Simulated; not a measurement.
# NaF (model cell, started as layered BN type): vibrational entropy S against temperature, fitted and tested on a withheld row

System: NaF (model cell, started as layered BN type), 2 Na and 2 F in the cell, space group P6_3/mmc. Cell as run: a = 3.892, b = 3.892, c = 4.585 Å, angles 90.0, 90.0, 120.0°, 4 atoms. From the study “Lattice dynamics of NaF (model cell, started as layered BN type)”.

Method: DFT PBEsol, scalar-relativistic, plane waves, PAW. Settings shared by all rows: cutoff 420 eV, 6×6×4 k-mesh, 3×3×2 q-mesh, fixed occupations. The program's warnings: phonon interpolation lacks quadrupole term. Without the field, the optical modes at Γ span 143 to 289 cm⁻¹. With the macroscopic field of the longitudinal modes the top of the zone-centre spectrum lies at 395 cm⁻¹, against 289 cm⁻¹ without it. The starting cell was built on a prototype and not taken from a measurement, so the phase need not exist. These are harmonic frequencies at zero temperature: anharmonic shifts, linewidths and thermal expansion are left out.

Harmonic thermodynamic functions per atom, from the density of states. Interpolated from a 3×3×2 q mesh.

The table, with one value held back:

| temperature (K) | vibrational entropy S (J/mol-atom/K) |
| --- | --- |
| 0 | 0.00 |
| 50 | 1.63 |
| 100 | 6.84 |
| 200 | 18.24 |
| 300 | 26.95 |
| 400 | 33.61 |
| 500 | 38.92 |
| 600 | 43.34 |
| 700 | 47.10 |
| 800 | 50.38 |
| 900 | 53.28 |
| 1000 | ? |

Q: What vibrational entropy S should the row at temperature = 1000 K hold? Fit a suitable law to the other rows.

**Law.** At high temperature the harmonic entropy is S = 3R [ln(T/θ₀) + 1] + b/T², with kθ₀ the geometric mean of ħω, so S − 3R ln T is a straight line in 1/T² (3R = 24.943 J/(mol K), T in K). Only rows from 300 K up are used. In symbols, S − 3R ln T = c0 + c1 (10⁴/T²), with vibrational entropy S in J/mol-atom/K.

**Fit.** Least squares on 7 rows: the means are 0.0413953 for 10⁴/T² and -116.076 for S − 3R ln T; the sums about the means are Sxx = 0.00744136 and Sxy = 0.0809549. So c1 = Sxy/Sxx = 10.879 and c0 = -116.076 − c1 × 0.0413953 = -116.526.

| temperature (K) | 10⁴/T² | S − 3R ln T | computed | fit | computed − fit |
| --- | --- | --- | --- | --- | --- |
| 300 | 0.11111 | -115.3217 | 26.95 | 26.954 | -0.004 |
| 400 | 0.0625 | -115.8375 | 33.61 | 33.601 | 0.009 |
| 500 | 0.04 | -116.0935 | 38.92 | 38.923 | -0.003 |
| 600 | 0.027778 | -116.2212 | 43.34 | 43.337 | 0.003 |
| 700 | 0.020408 | -116.3062 | 47.10 | 47.102 | -0.002 |
| 800 | 0.015625 | -116.3569 | 50.38 | 50.381 | -0.001 |
| 900 | 0.012346 | -116.3949 | 53.28 | 53.283 | -0.003 |

The intercept is 3R (1 − ln θ₀), so θ₀ = exp(1 − c0/3R) = 291 K, or 202 cm⁻¹.

**Prediction.** At temperature = 1000 K, 10⁴/T² = 0.01, the fit gives S − 3R ln T = -116.4172, so the law predicts 55.886 J/mol-atom/K. The computed value is 55.88 J/mol-atom/K, within one unit of its last digit of the prediction. The row lies beyond the fitted rows, so this is an extrapolation.

Measured cost: 2.2 min on 4 threads of Arm Neoverse N1, shared host (DFPT phonons, PBEsol, NaF, 4 atoms, k-mesh 6×6×4, cutoff 420 eV, q-mesh 3×3×2).

[Hosts, paths, dates, database ids (printed as entryN), source tags and the programs' standing remarks are cut or masked in the printed files.]
